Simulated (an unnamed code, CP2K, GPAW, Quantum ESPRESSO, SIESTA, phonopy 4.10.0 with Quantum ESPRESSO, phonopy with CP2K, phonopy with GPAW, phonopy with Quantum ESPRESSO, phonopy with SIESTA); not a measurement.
# ZrTe3Pb (Pm-3m): zone-centre modes from displaced atoms

Wanted: relaxed cell and Γ modes of ZrTe3Pb (Pm-3m), from more than one program.

Main program and level: Quantum ESPRESSO 7.5; DFT PBEsol, scalar-relativistic, plane waves, PseudoDojo norm-conserving pseudopotentials (first level).

The structure was built from a prototype and need not be the compound's stable phase.

## (1) The structure

Symmetry: Pm-3m, No. 221, cubic system. Conventional cell: a = 5.684 Å, b = 5.684 Å, c = 5.684 Å, α = 90.00°, β = 90.00°, γ = 90.00°. Nearest to Pb lie 12 Te at 4.02 Å. Nearest to Zr lie 6 Te at 2.84 Å. Te has 2 Zr at 2.84 Å nearest. Farther neighbours and most contacts between anions are not listed.

Structure file:

```cif
data_structure
_symmetry_space_group_name_H-M 'P 1'
_symmetry_Int_Tables_number 1
_cell_length_a 5.6842
_cell_length_b 5.6842
_cell_length_c 5.6842
_cell_angle_alpha 90.000
_cell_angle_beta 90.000
_cell_angle_gamma 90.000
_cell_volume 183.66
loop_
_atom_site_label
_atom_site_type_symbol
_atom_site_fract_x
_atom_site_fract_y
_atom_site_fract_z
_atom_site_occupancy
Pb1 Pb 0.00000 0.00000 0.00000 1
Zr2 Zr 0.50000 0.50000 0.50000 1
Te3 Te 0.50000 0.50000 0.00000 1
Te4 Te 0.50000 0.00000 0.50000 1
Te5 Te 0.00000 0.50000 0.50000 1
```

## (2) A probe with smearing

A cheap run with smearing and empty bands tells whether the crystal has a gap, which sets the smearing width and the k meshes later on.

This step: DFT PBEsol, scalar-relativistic, plane waves, PAW; PAW set soft_1 (unnamed code).

Input file input.yaml:

```yaml
crystal:
  lattice:
    - [5.6842, 0.0, 0.0]
    - [0.0, 5.6842, 0.0]
    - [0.0, 0.0, 5.6842]
  atoms:
    - { symbol: Pb, position: [0.0, 0.0, 0.0] }
    - { symbol: Zr, position: [0.5, 0.5, 0.5] }
    - { symbol: Te, position: [0.5, 0.5, 0.0] }
    - { symbol: Te, position: [0.5, 0.0, 0.5] }
    - { symbol: Te, position: [0.0, 0.5, 0.5] }
kpoints:
  mp_grid: { grid: [4, 4, 4] }
hamiltonian:
  xc: pbesol
  pseudopotentials: { kind: paw, paw: { folder: soft_1 }, xc_functional: pbe }
scf:
  occupations: { method: gaussian, width: 0.1 }
output:
  forces: true
  stress: true
  eigenvalues: true
```

Launch:

```bash
$ dft run input.yaml --threads 4 --pin off --max-ram 9216MiB --backend cpu --events-out ev --progress --plain --runs-dir out
```

Numbers of over 12 decimals in the logs are rounded to 6 here.

What it wrote:

```text
Engine: dft, aarch64-unknown-linux-gnu
Pseudopotentials: kind: paw
Pseudopotential: Pb, paw, valence charge 14, recommended cutoff 420 eV (normal), soft_1/Pb.paw
Pseudopotential: Zr, paw, valence charge 12, recommended cutoff 420 eV (normal), soft_1/Zr.paw
Pseudopotential: Te, paw, valence charge 16, recommended cutoff 420 eV (normal), soft_1/Te.paw
Functional definition: PBEsol
  exchange = pbesol_x
  correlation = pbesol_c
Crystal: 5 atoms, lattice volume = 183.657 Å³
Basis set: ecut = 420 eV, 3695 PW (Γ), exchange–correlation on 80×80×80 points (8 copies of the dense FFT grid, shifted against one another)
Bands: 45, of which v1, the nominal top of the filled ones, is band 37 counted from 1 (36 counted from 0)
Symmetry: 48 space group operations
Space group: Pm-3m (ITA 221), of the structure as read, at distance tolerance 5.7e-5 Å
k-points: 10 of 64
[...]
--- Forces (eV/Å), atoms counted from 1 ---
  atom   1  Pb    -0.00000000     0.00000000     0.00000000
  atom   2  Zr     0.00000000    -0.00000000     0.00000000
  atom   3  Te     0.00000000    -0.00000000     0.00000000
  atom   4  Te     0.00000000    -0.00000000    -0.00000000
  atom   5  Te     0.00000000    -0.00000000     0.00000000
  max |Σ_I F_I| component: 9.44e-29 eV/Å
--- Stress (GPa, compression-positive) ---
       -3.529245      -0.000000       0.000000
       -0.000000      -3.529245       0.000000
        0.000000       0.000000      -3.529245
  P = ⅓ Tr σ = -3.5292 GPa (-35.292 kbar)
--- Band table (eV; the first three rows and the last of 10) ---
  k-point 0: bands = [... 33 lower, 6.6396, 6.9383, 6.9383, 6.9383, 7.5930, 7.5930, 7.5930, 9.2083, ... 4 higher]
  k-point 1: bands = [... 33 lower, 6.0995, 6.4004, 6.9576, 6.9576, 7.6120, 8.4371, 8.4802, 8.4802, ... 4 higher]
  k-point 2: bands = [... 33 lower, 6.0537, 6.1963, 7.1255, 7.1255, 7.5874, 7.6314, 8.4392, 8.4392, ... 4 higher]
  k-point 9: bands = [... 33 lower, 4.3588, 7.9364, 7.9364, 7.9364, 8.4778, 8.4778, 8.4778, 10.7929, ... 4 higher]
[key lines of the parts left out:]
SCF converged after 13 iterations
Free energy (F): -36591.524027 eV
Fermi energy:    7.601219 eV
```

Elapsed: 2.5 s, on 4 threads of Arm Neoverse V1, shared host; peak memory 0.52 GiB; 8.5 s of CPU time.

Worked out from the results:

```yaml
pressure: -3.529 GPa
volume_per_atom: 36.73 Å³
gap_on_the_k_mesh: 0 eV
```

No gap opens on this mesh, so smearing is kept; the start stands at -3.5 GPa.

## (3) The level's own cell, Quantum ESPRESSO PBEsol

A level has its own equilibrium cell, which is sought here; levels that aren't relaxed below take the first one's cell. Plane waves with PseudoDojo NC potentials: the basis doesn't move with the atoms and converges with the cutoff.

This step: DFT PBEsol, scalar-relativistic, plane waves, PseudoDojo norm-conserving pseudopotentials (Quantum ESPRESSO 7.5).

Input file relax.py:

```python
import os
import numpy as np
from ase.io import read, write
from ase.calculators.espresso import Espresso, EspressoProfile
from ase.constraints import FixSymmetry
from ase.optimize import BFGS
from ase.filters import FrechetCellFilter

def calculator(label):
    return Espresso(profile=EspressoProfile(command='mpirun -n 4 pw.x -nk 4', pseudo_dir=os.path.abspath('pseudo')), directory=label,
                    pseudopotentials={'Pb': 'Pb.upf', 'Zr': 'Zr.upf', 'Te': 'Te.upf'}, kpts=(6, 6, 6),
                    input_data=dict(ecutwfc=86.0, ecutrho=344.0, occupations='smearing', smearing='fd', degauss=0.00735, conv_thr=1e-10,
                                    mixing_beta=0.7, electron_maxstep=200, tprnfor=True, tstress=True, disk_io='none'))

atoms = read('POSCAR')
atoms.set_constraint(FixSymmetry(atoms, symprec=1e-3))
atoms.calc = calculator('relax')
opt = BFGS(FrechetCellFilter(atoms), trajectory='relax.traj')
if not opt.run(fmax=0.002, steps=80):
    raise RuntimeError('relaxation not converged')
print('cell', atoms.cell.cellpar().round(4), 'volume per atom', round(atoms.get_volume() / len(atoms), 4))
```

Input file POSCAR:

```
Pb Zr Te
 1.0000000000000000
     5.6841999999999997    0.0000000000000000    0.0000000000000000
     0.0000000000000000    5.6841999999999997    0.0000000000000000
     0.0000000000000000    0.0000000000000000    5.6841999999999997
 Pb  Zr  Te 
   1   1   3
Direct
  0.0000000000000000  0.0000000000000000  0.0000000000000000
  0.4999999999999999  0.4999999999999999  0.4999999999999999
  0.4999999999999999  0.4999999999999999  0.0000000000000000
  0.4999999999999999  0.0000000000000000  0.4999999999999999
  0.0000000000000000  0.4999999999999999  0.4999999999999999
```

Launch:

```bash
$ python relax.py
```

What it wrote:

```text
[clock times left out]
Step          Energy          fmax
BFGS:    0   -11835.263607        0.771027
BFGS:    1   -11835.288029        0.711372
BFGS:    2   -11835.416356        0.081095
BFGS:    3   -11835.417930        0.007148
BFGS:    4   -11835.417937        0.000062
cell [ 5.5383  5.5383  5.5383 90.     90.     90.    ] volume per atom 33.9751
```

Step by step:

```
step  energy less that of the first step (eV)  volume (Å³)
   1                                   0.0000       183.66
   2                                  -0.0244       182.45
   3                                  -0.1527       168.62
   4                                  -0.1543       169.99
   5                                  -0.1543       169.88
```

```
conventional cell, symmetrised  before  after  change
                         a (Å)   5.684  5.538  -2.6 %
                         b (Å)   5.684  5.538  -2.6 %
                         c (Å)   5.684  5.538  -2.6 %
              volume (Å³/atom)   36.73  33.98  -7.5 %
```

The relaxed structure:

```xyz
5
Lattice="5.5383 0.0000 0.0000 0.0000 5.5383 0.0000 0.0000 0.0000 5.5383" Properties=species:S:1:pos:R:3 pbc="T T T"
Pb    0.0000    0.0000    0.0000
Zr    2.7692    2.7692    2.7692
Te    2.7692    2.7692    0.0000
Te    2.7692    0.0000    2.7692
Te    0.0000    2.7692    2.7692
```

Worked out from the results:

| Quantity | Value |
| --- | --- |
| volume per atom | 33.98 Å³ |

The cutoff is raised for this step, since the stress converges more slowly than the forces and a low one would shrink the cell.

## (4) Forces on displaced atoms, Quantum ESPRESSO PBEsol (own cell)

At the zone centre all cells move alike, so single atoms of the unit cell are moved, by 0.01 Å along the few directions that symmetry leaves unlike.

Input file forces.py:

```python
import os
import numpy as np
from ase.io import read, write
from ase.calculators.espresso import Espresso, EspressoProfile
from glob import glob

def calculator(label):
    return Espresso(profile=EspressoProfile(command='mpirun -n 4 pw.x -nk 4', pseudo_dir=os.path.abspath('pseudo')), directory=label,
                    pseudopotentials={'Pb': 'Pb.upf', 'Zr': 'Zr.upf', 'Te': 'Te.upf'}, kpts=(6, 6, 6),
                    input_data=dict(ecutwfc=68.0, ecutrho=272.0, occupations='smearing', smearing='fd', degauss=0.00735, conv_thr=1e-10,
                                    mixing_beta=0.7, electron_maxstep=200, tprnfor=True, tstress=False, disk_io='none'))

forces = []
for name in sorted(glob('POSCAR-*')):
    atoms = read(name, format='vasp')
    atoms.calc = calculator(name.replace('POSCAR', 'disp'))
    forces.append(atoms.get_forces())
    print(name, 'energy', round(atoms.get_potential_energy(), 6), 'eV  largest force', round(float(abs(forces[-1]).max()), 5), 'eV/A', flush=True)
np.save('forces.npy', np.array(forces))
```

Input file POSCAR:

```
Pb Zr Te
 1.0000000000000000
     5.5383054999999999    0.0000000000000000    0.0000000000000000
     0.0000000000000000    5.5383054999999999    0.0000000000000000
     0.0000000000000000    0.0000000000000000    5.5383054999999999
 Pb  Zr  Te 
   1   1   3
Direct
  0.0000000000000000  0.0000000000000000  0.0000000000000000
  0.5000000000000000  0.5000000000000000  0.5000000000000000
  0.5000000000000000  0.5000000000000000  0.0000000000000000
  0.5000000000000000  0.0000000000000000  0.5000000000000000
  0.0000000000000000  0.5000000000000000  0.5000000000000000
```

Input file displace.py:

```python
import phonopy
from phonopy.interface.calculator import read_crystal_structure, write_supercells_with_displacements

cell, info = read_crystal_structure('POSCAR', interface_mode='vasp')
ph = phonopy.Phonopy(cell, supercell_matrix=[1, 1, 1], primitive_matrix='P')
ph.generate_displacements(distance=0.01)
write_supercells_with_displacements('vasp', ph.supercell, ph.supercells_with_displacements)
ph.save('phonopy_disp.yaml')
print(len(ph.supercells_with_displacements), 'displaced supercells of', len(ph.supercell), 'atoms')
```

Launch:

```bash
$ python displace.py
$ python forces.py
```

What it wrote:

```text
POSCAR-001 energy -11835.400596 eV  largest force 0.02392 eV/A
POSCAR-002 energy -11835.400183 eV  largest force 0.08782 eV/A
POSCAR-003 energy -11835.400204 eV  largest force 0.08611 eV/A
```

The largest force components lie between 0.024 and 0.088 eV/Å.

## (5) Force constants by phonopy, Quantum ESPRESSO PBEsol (own cell)

Forces over shifts give the constants, symmetry fills in the rest, and the drift of the forces is removed so that the acoustic modes vanish at Γ.

Input file phonons.py:

```python
import numpy as np
import phonopy

ph = phonopy.load('phonopy_disp.yaml', produce_fc=False, is_nac=False)
f = np.load('forces.npy')
ph.forces = f - f.mean(axis=1, keepdims=True)
ph.produce_force_constants()
ph.symmetrize_force_constants()
ph.run_qpoints([[0, 0, 0]])
print('THz', np.round(ph.qpoints.frequencies[0], 3))
ph.set_irreps([0, 0, 0], degeneracy_tolerance=0.05)
ph.show_irreps()
```

Launch:

```bash
$ python phonons.py
```

What it wrote:

```text
THz [-2.217 -2.217 -2.217 -1.889 -1.889 -1.889 -1.04  -1.04  -1.04  -0.
 -0.     0.     6.39   6.39   6.39 ]

-------------------------------
  Irreducible representations
-------------------------------
q-point: [0. 0. 0.]
Point group: m-3m
Point group at q-point: m-3m

Original rotation matrices:

     1         2         3         4         5         6
 --------  --------  --------  --------  --------  --------
  1  0  0  -1  0  0   0 -1  0   0  1  0  -1  0  0   1  0  0
  0  1  0   0 -1  0   1  0  0  -1  0  0   0 -1  0   0  1  0
  0  0  1   0  0 -1   0  0  1   0  0 -1   0  0  1   0  0 -1

     7         8         9        10        11        12
 --------  --------  --------  --------  --------  --------
  0  1  0   0 -1  0   1  0  0  -1  0  0   0 -1  0   0  1  0
 -1  0  0   1  0  0   0 -1  0   0  1  0  -1  0  0   1  0  0
  0  0  1   0  0 -1   0  0 -1   0  0  1   0  0 -1   0  0  1

    13        14        15        16        17        18
 --------  --------  --------  --------  --------  --------
 -1  0  0   1  0  0   0  1  0   0 -1  0   0  0  1   0  0 -1
  0  1  0   0 -1  0   1  0  0  -1  0  0   1  0  0  -1  0  0
  0  0 -1   0  0  1   0  0 -1   0  0  1   0  1  0   0 -1  0

    19        20        21        22        23        24
 --------  --------  --------  --------  --------  --------
  0  0  1   0  0 -1   0  0  1   0  0 -1   0  0  1   0  0 -1
  0 -1  0   0  1  0  -1  0  0   1  0  0   0  1  0   0 -1  0
  1  0  0  -1  0  0   0 -1  0   0  1  0  -1  0  0   1  0  0

    25        26        27        28        29        30
 --------  --------  --------  --------  --------  --------
  0  0 -1   0  0  1   0  0 -1   0  0  1   0  0 -1   0  0  1
  1  0  0  -1  0  0   0 -1  0   0  1  0  -1  0  0   1  0  0
  0 -1  0   0  1  0  -1  0  0   1  0  0   0  1  0   0 -1  0

    31        32        33        34        35        36
 --------  --------  --------  --------  --------  --------
  0  0 -1   0  0  1   0  1  0   0 -1  0   1  0  0  -1  0  0
[...]
37        38        39        40        41        42
 --------  --------  --------  --------  --------  --------
[...]
43        44        45        46        47        48
 --------  --------  --------  --------  --------  --------
[...]
Transformation matrix:

 1.000  0.000  0.000
 0.000  1.000  0.000
 0.000  0.000  1.000

Rotation matrices after transformation matrix:

     E         i        C4        S4       C4^2       sgh
 --------  --------  --------  --------  --------  --------
[...]
C4        S4       C4^2       sgh       C2        sgd
 --------  --------  --------  --------  --------  --------
[...]
C4^2       sgh       C2        sgd       C3        S6
 --------  --------  --------  --------  --------  --------
[...]
C2        sgd       C3        S6        C4        S4
 --------  --------  --------  --------  --------  --------
[...]
C3        S6        C2        sgd       C3        S6
 --------  --------  --------  --------  --------  --------
[...]
C4        S4        C3        S6        C4        S4
 --------  --------  --------  --------  --------  --------
[...]
0  1  0   0 -1  0   0  0  1   0  0 -1   0  0  1   0  0 -1
  1  0  0  -1  0  0   1  0  0  -1  0  0   0 -1  0   0  1  0

    C3        S6        C2        sgd       C3        S6
 --------  --------  --------  --------  --------  --------
  0 -1  0   0  1  0  -1  0  0   1  0  0   0 -1  0   0  1  0
  0  0  1   0  0 -1   0  0  1   0  0 -1   0  0 -1   0  0  1
 -1  0  0   1  0  0   0  1  0   0 -1  0   1  0  0  -1  0  0

    C2        sgd       C3        S6        C4        S4
 --------  --------  --------  --------  --------  --------
 -1  0  0   1  0  0   0  1  0   0 -1  0   1  0  0  -1  0  0
  0  0 -1   0  0  1   0  0 -1   0  0  1   0  0 -1   0  0  1
  0 -1  0   0  1  0  -1  0  0   1  0  0   0  1  0   0 -1  0

Character table:

  1 (  -2.217): T1u
    ( 3,   0.0) ( 3, 180.0) ( 1,   0.0) ( 1, 180.0) ( 1, 180.0) ( 1,   0.0)
    ( 1,   0.0) ( 1, 180.0) ( 1, 180.0) ( 1,   0.0) ( 1, 180.0) ( 1,   0.0)
    ( 1, 180.0) ( 1,   0.0) ( 1, 180.0) ( 1,   0.0) ( 0,   0.0) ( 0,   0.0)
    ( 1, 180.0) ( 1,   0.0) ( 0,   0.0) ( 0,   0.0) ( 1,   0.0) ( 1, 180.0)
    ( 0,   0.0) ( 0,   0.0) ( 1, 180.0) ( 1,   0.0) ( 0,   0.0) ( 0,   0.0)
    ( 1,   0.0) ( 1, 180.0) ( 0,   0.0) ( 0,   0.0) ( 1,   0.0) ( 1, 180.0)
    ( 0,   0.0) ( 0,   0.0) ( 1, 180.0) ( 1,   0.0) ( 0,   0.0) ( 0,   0.0)
    ( 1, 180.0) ( 1,   0.0) ( 0,   0.0) ( 0,   0.0) ( 1,   0.0) ( 1, 180.0)

  4 (  -1.889): T2u
    ( 3,   0.0) ( 3, 180.0) ( 1, 180.0) ( 1,   0.0) ( 1, 180.0) ( 1,   0.0)
    ( 1, 180.0) ( 1,   0.0) ( 1, 180.0) ( 1,   0.0) ( 1,   0.0) ( 1, 180.0)
    ( 1, 180.0) ( 1,   0.0) ( 1,   0.0) ( 1, 180.0) ( 0,   0.0) ( 0,   0.0)
    ( 1,   0.0) ( 1, 180.0) ( 0,   0.0) ( 0,   0.0) ( 1, 180.0) ( 1,   0.0)
    ( 0,   0.0) ( 0,   0.0) ( 1,   0.0) ( 1, 180.0) ( 0,   0.0) ( 0,   0.0)
    ( 1, 180.0) ( 1,   0.0) ( 0,   0.0) ( 0,   0.0) ( 1, 180.0) ( 1,   0.0)
    ( 0,   0.0) ( 0,   0.0) ( 1,   0.0) ( 1, 180.0) ( 0,   0.0) ( 0,   0.0)
    ( 1,   0.0) ( 1, 180.0) ( 0,   0.0) ( 0,   0.0) ( 1, 180.0) ( 1,   0.0)

  7 (  -1.040): T1u
[...]
10 (  -0.000): T1u
[...]
13 (   6.390): T1u
    ( 3,   0.0) ( 3, 180.0) ( 1,   0.0) ( 1, 180.0) ( 1, 180.0) ( 1,   0.0)
    ( 1,   0.0) ( 1, 180.0) ( 1, 180.0) ( 1,   0.0) ( 1, 180.0) ( 1,   0.0)
    ( 1, 180.0) ( 1,   0.0) ( 1, 180.0) ( 1,   0.0) ( 0,   0.0) ( 0,   0.0)
    ( 1, 180.0) ( 1,   0.0) ( 0,   0.0) ( 0,   0.0) ( 1,   0.0) ( 1, 180.0)
    ( 0,   0.0) ( 0,   0.0) ( 1, 180.0) ( 1,   0.0) ( 0,   0.0) ( 0,   0.0)
    ( 1,   0.0) ( 1, 180.0) ( 0,   0.0) ( 0,   0.0) ( 1,   0.0) ( 1, 180.0)
    ( 0,   0.0) ( 0,   0.0) ( 1, 180.0) ( 1,   0.0) ( 0,   0.0) ( 0,   0.0)
    ( 1, 180.0) ( 1,   0.0) ( 0,   0.0) ( 0,   0.0) ( 1,   0.0) ( 1, 180.0)
```

Numbers from this step:

```yaml
highest_optical_zone_centre_mode_no_lo_to_term: 213.2 cm⁻¹
lowest_optical_zone_centre_mode: -73.94 cm⁻¹
```

No LO-TO term; unit eigenvectors of the mass-weighted matrix. Modes at Γ, with each element's share of the kinetic energy (negative means imaginary):

```
mode  frequency (cm⁻¹)  symmetry  Pb %  Zr %  Te %
   1             -73.9       T1u    54     1    45
   2             -73.9       T1u    54     1    45
   3             -73.9       T1u    54     1    45
   4             -63.0       T2u     0     0   100
   5             -63.0       T2u     0     0   100
   6             -63.0       T2u     0     0   100
   7             -34.7       T1u    16    46    38
   8             -34.7       T1u    16    46    38
   9             -34.7       T1u    16    46    38
  10               0.0       T1u    30    13    56
  11               0.0       T1u    30    13    56
  12               0.0       T1u    30    13    56
  13             213.2       T1u     0    40    60
  14             213.2       T1u     0    40    60
  15             213.2       T1u     0    40    60
```

Displacements in mode 2 (-73.9 cm⁻¹), the largest set to 1:
```
Pb1  0.00 -0.11  1.00
Zr2  0.00 -0.02  0.18
Te3  0.00  0.09 -0.11
Te4  0.00  0.01 -0.82
Te5  0.00  0.09 -0.82
```

Displacements in mode 13 (213.2 cm⁻¹), the largest set to 1:
```
Pb1  0.00  0.00  0.00
Zr2  0.00 -0.06 -0.98
Te3  0.00 -0.01  1.00
Te4  0.00  0.06 -0.15
Te5  0.00 -0.01 -0.15
```

The lowest optical mode at Γ is imaginary, 74i cm⁻¹.

[end of part 1 of 3]

[Host names and launcher messages were left out of these logs when they were recorded.]

[Logs are printed without paths, hosts, clocks, repeated set-up lines and the standing remarks that a program may print on its own settings, such as how far it seeks lower states.]

[Hosts, paths, dates, database ids (printed as entryN), source tags and the programs' standing remarks are cut or masked in the printed files.]
